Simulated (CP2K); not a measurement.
# NEXAFS of formyloxirane from linear-response TDDFT, part 3 of 3

Wanted: line positions and strengths at the C K edge of formyloxirane.

CP2K 2026.2; core excitations of formyloxirane by linear-response TDDFT with core-valence separation.

So far. Step 5 (Another functional, C K edge): Against PBEh(45%) in aug-cc-pVDZ, the leading lines move by -11.83 eV (C2, to 269.72), -14.30 eV (C3, to 271.45) and -15.12 eV (C4, to 269.00); the strength of C2's goes from 0.0671 to 0.0356. The next line of C2 over the strength cut lies 2.20 eV higher, against 5.37.

## 7. Full TDDFT, C K edge

Level of this step: core excitations by linear-response TDDFT with core-valence separation, all-electron GAPW, PBEh(45%) (CP2K).

Changed: the Tamm–Dancoff approximation dropped. The orbitals of the earlier run with this functional and basis are copied in, so most of the SCF is skipped.

Input file run.inp:

```
&GLOBAL
  PROJECT mol
  RUN_TYPE ENERGY
  PRINT_LEVEL LOW
  PREFERRED_DIAG_LIBRARY SCALAPACK
&END GLOBAL
&FORCE_EVAL
  &DFT
    BASIS_SET_FILE_NAME EMSL_BASIS_SETS
    POTENTIAL_FILE_NAME POTENTIAL
    AUTO_BASIS RI_XAS MEDIUM
    CHARGE 0
    &MGRID
      CUTOFF 300
      REL_CUTOFF 50
      NGRIDS 5
    &END MGRID
    &QS
      METHOD GAPW
    &END QS
    &POISSON
      PERIODIC NONE
      PSOLVER WAVELET
    &END POISSON
    &SCF
      SCF_GUESS RESTART
      EPS_SCF 1.0E-07
      MAX_SCF 60
    &END SCF
    &XC
      &XC_FUNCTIONAL
        &HYB_GGA_XC_PBEH
          _BETA 0.45
        &END HYB_GGA_XC_PBEH
      &END XC_FUNCTIONAL
      &HF
        FRACTION 0.45
        &MEMORY
          MAX_MEMORY 4800
        &END MEMORY
      &END HF
    &END XC
    &XAS_TDP
      &DONOR_STATES
        DEFINE_EXCITED BY_INDEX
        ATOM_LIST 2 3 4
        STATE_TYPES 1s 1s 1s
        N_SEARCH 5
        LOCALIZE
      &END DONOR_STATES
      TAMM_DANCOFF F
      N_EXCITED 30
      GRID C 150 200
      &KERNEL
        RI_REGION 3
        &XC_FUNCTIONAL
          &HYB_GGA_XC_PBEH
            _BETA 0.45
          &END HYB_GGA_XC_PBEH
        &END XC_FUNCTIONAL
        &EXACT_EXCHANGE
          FRACTION 0.45
        &END EXACT_EXCHANGE
      &END KERNEL
    &END XAS_TDP
    &LOCALIZE
    &END LOCALIZE
  &END DFT
  &SUBSYS
    &CELL
      ABC 13 13 13
      PERIODIC NONE
    &END CELL
    &TOPOLOGY
      &CENTER_COORDINATES
      &END CENTER_COORDINATES
    &END TOPOLOGY
    &COORD
      O     2.005004    0.185933   -1.365232
      C     1.311916   -0.044236   -0.386311
      C    -0.052967    0.523309   -0.182172
      C    -1.103111   -0.363575    0.383603
      O    -0.479135    0.630115    1.206700
      H     1.658969   -0.713430    0.440890
      H    -0.345767    1.348850   -0.835497
      H    -2.141788   -0.167596    0.105201
      H    -0.853121   -1.399370    0.632819
    &END COORD
    &KIND O
      BASIS_SET aug-cc-pVDZ
      POTENTIAL ALL
    &END KIND
    &KIND C
      BASIS_SET aug-cc-pVDZ
      POTENTIAL ALL
    &END KIND
    &KIND H
      BASIS_SET aug-cc-pVDZ
      POTENTIAL ALL
    &END KIND
  &END SUBSYS
&END FORCE_EVAL
```

Run with:

```
$ OMP_NUM_THREADS=2 cp2k.psmp -i run.inp -o run.out
```

Numbers of over 12 decimals in the logs are rounded to 6 here.

The program printed:

```text
 [... SCF ...]
 Total energy:                                              -266.858296
 [...]
  # Start of calculations for donor state of type 1s for atom   3 of kind C
    The following localized MO(s) have been associated with the donor state(s)
    based on the overlap with the components of a minimal STO basis:
                                             Spin   MO index     overlap(sum)
                                                1          5          0.98999
[...]
Mulliken population analysis retricted to the associated MO(s) yields:
                                                  Spin  MO index     charge
                                                     1         3      0.995
    Calculations done:
    First singlet XAS excitation energy (eV):                281.552132
  !===========================================================================!
  !     End of TDDFPT driven X-rays absorption spectroscopy calculations      !
  !===========================================================================!
 ENERGY| Total FORCE_EVAL ( QS ) energy [hartree]           -266.858296
```

It took 25 s on 2 threads of Arm Neoverse V1, shared host; peak memory 1.5 GiB.

Against PBEh(45%) in aug-cc-pVDZ, the leading lines stay where they were.

## 8. Scalar relativity, C K edge

Changed: relativity from none to ZORA.

Input file run.inp:

```
&GLOBAL
  PROJECT mol
  RUN_TYPE ENERGY
  PRINT_LEVEL LOW
  PREFERRED_DIAG_LIBRARY SCALAPACK
&END GLOBAL
&FORCE_EVAL
  &DFT
    BASIS_SET_FILE_NAME EMSL_BASIS_SETS
    POTENTIAL_FILE_NAME POTENTIAL
    AUTO_BASIS RI_XAS MEDIUM
    CHARGE 0
    &MGRID
      CUTOFF 300
      REL_CUTOFF 50
      NGRIDS 5
    &END MGRID
    &QS
      METHOD GAPW
    &END QS
    &POISSON
      PERIODIC NONE
      PSOLVER WAVELET
    &END POISSON
    &SCF
      SCF_GUESS ATOMIC
      EPS_SCF 1.0E-07
      MAX_SCF 60
    &END SCF
    &RELATIVISTIC
      METHOD ZORA
      ZORA_TYPE MP
      TRANSFORMATION ATOM
    &END RELATIVISTIC
    &XC
      &XC_FUNCTIONAL
        &HYB_GGA_XC_PBEH
          _BETA 0.45
        &END HYB_GGA_XC_PBEH
      &END XC_FUNCTIONAL
      &HF
        FRACTION 0.45
        &MEMORY
          MAX_MEMORY 4800
        &END MEMORY
      &END HF
    &END XC
    &XAS_TDP
      &DONOR_STATES
        DEFINE_EXCITED BY_INDEX
        ATOM_LIST 2 3 4
        STATE_TYPES 1s 1s 1s
        N_SEARCH 5
        LOCALIZE
      &END DONOR_STATES
      TAMM_DANCOFF T
      N_EXCITED 30
      GRID C 150 200
      &KERNEL
        RI_REGION 3
        &XC_FUNCTIONAL
          &HYB_GGA_XC_PBEH
            _BETA 0.45
          &END HYB_GGA_XC_PBEH
        &END XC_FUNCTIONAL
        &EXACT_EXCHANGE
          FRACTION 0.45
        &END EXACT_EXCHANGE
      &END KERNEL
    &END XAS_TDP
    &LOCALIZE
    &END LOCALIZE
  &END DFT
  &SUBSYS
    &CELL
      ABC 13 13 13
      PERIODIC NONE
    &END CELL
    &TOPOLOGY
      &CENTER_COORDINATES
      &END CENTER_COORDINATES
    &END TOPOLOGY
    &COORD
      O     2.005004    0.185933   -1.365232
      C     1.311916   -0.044236   -0.386311
      C    -0.052967    0.523309   -0.182172
      C    -1.103111   -0.363575    0.383603
      O    -0.479135    0.630115    1.206700
      H     1.658969   -0.713430    0.440890
      H    -0.345767    1.348850   -0.835497
      H    -2.141788   -0.167596    0.105201
      H    -0.853121   -1.399370    0.632819
    &END COORD
    &KIND O
      BASIS_SET aug-cc-pVDZ
      POTENTIAL ALL
    &END KIND
    &KIND C
      BASIS_SET aug-cc-pVDZ
      POTENTIAL ALL
    &END KIND
    &KIND H
      BASIS_SET aug-cc-pVDZ
      POTENTIAL ALL
    &END KIND
  &END SUBSYS
&END FORCE_EVAL
```

The program printed:

```text
 [... SCF ...]
 Total energy:                                              -267.062131
 [...]
  # Start of calculations for donor state of type 1s for atom   3 of kind C
    The following localized MO(s) have been associated with the donor state(s)
    based on the overlap with the components of a minimal STO basis:
                                             Spin   MO index     overlap(sum)
                                                1          5          0.98203
[...]
Mulliken population analysis retricted to the associated MO(s) yields:
                                                  Spin  MO index     charge
                                                     1         3      0.989
    Calculations done:
    First singlet XAS excitation energy (eV):                281.853582
  !===========================================================================!
  !     End of TDDFPT driven X-rays absorption spectroscopy calculations      !
  !===========================================================================!
 ENERGY| Total FORCE_EVAL ( QS ) energy [hartree]           -267.062131
```

It took 65 s on 2 threads; peak memory 1.6 GiB.

Against PBEh(45%) in aug-cc-pVDZ, the leading lines move by +0.30 eV (C2, to 281.85), +0.30 eV (C3, to 286.05) and +0.30 eV (C4, to 284.42).

## 9. The C K edge level by level

```
           level  exact exchange (%)  C2 (eV)  C3 (eV)  C4 (eV)
             PBE                   0   269.72  271.45*   269.00
       PBEh(45%)                  45   281.55  285.75*   284.12
PBEh(45%) + GW2X                  45   288.47  291.87*   290.38
```

Leading lines; a star marks one with a weaker line over the strength cut below it.

## 10. Outcome

| Item | Value |
| --- | --- |
| C 1s ionisation energy, PBEh(45%) + GW2X | C2 295.91, C3 294.33 and C4 294.49 eV |
| C K edge, leading lines, PBEh(45%) + GW2X | C2 288.47 eV, C3 291.87 eV and C4 290.38 eV |

What this shows: ZORA raises the C K line by 0.30 eV in this basis. At the C K edge the leading line of C2 moves from 269.7 eV (PBE) to 281.6 eV (PBEh(45%)); with GW2X it lies at 288.5 eV (PBEh(45%)). At PBEh(45%) + GW2X the leading lines run from C2 (bonded to C, O and H) to C3 (bonded to 2 C, O and H) over 3.40 eV. Lines are vertical, at one geometry, with no vibrational structure. GW2X ionisation energies and lines can be off by 1 to 2 eV either way, and a good line position may hide errors that cancel. These values hold no scalar relativity, about 0.1 eV for C 1s. Rydberg lines, and the discretised continuum above threshold, depend on the basis and the box.

[Banner, clock and machine lines of the logs are left out without a mark of their own.]

[Logs are printed without paths, hosts, clocks, repeated set-up lines and the standing remarks that a program may print on its own settings, such as how far it seeks lower states.]

[Hosts, paths, dates, database ids (printed as entryN), source tags and the programs' standing remarks are cut or masked in the printed files.]
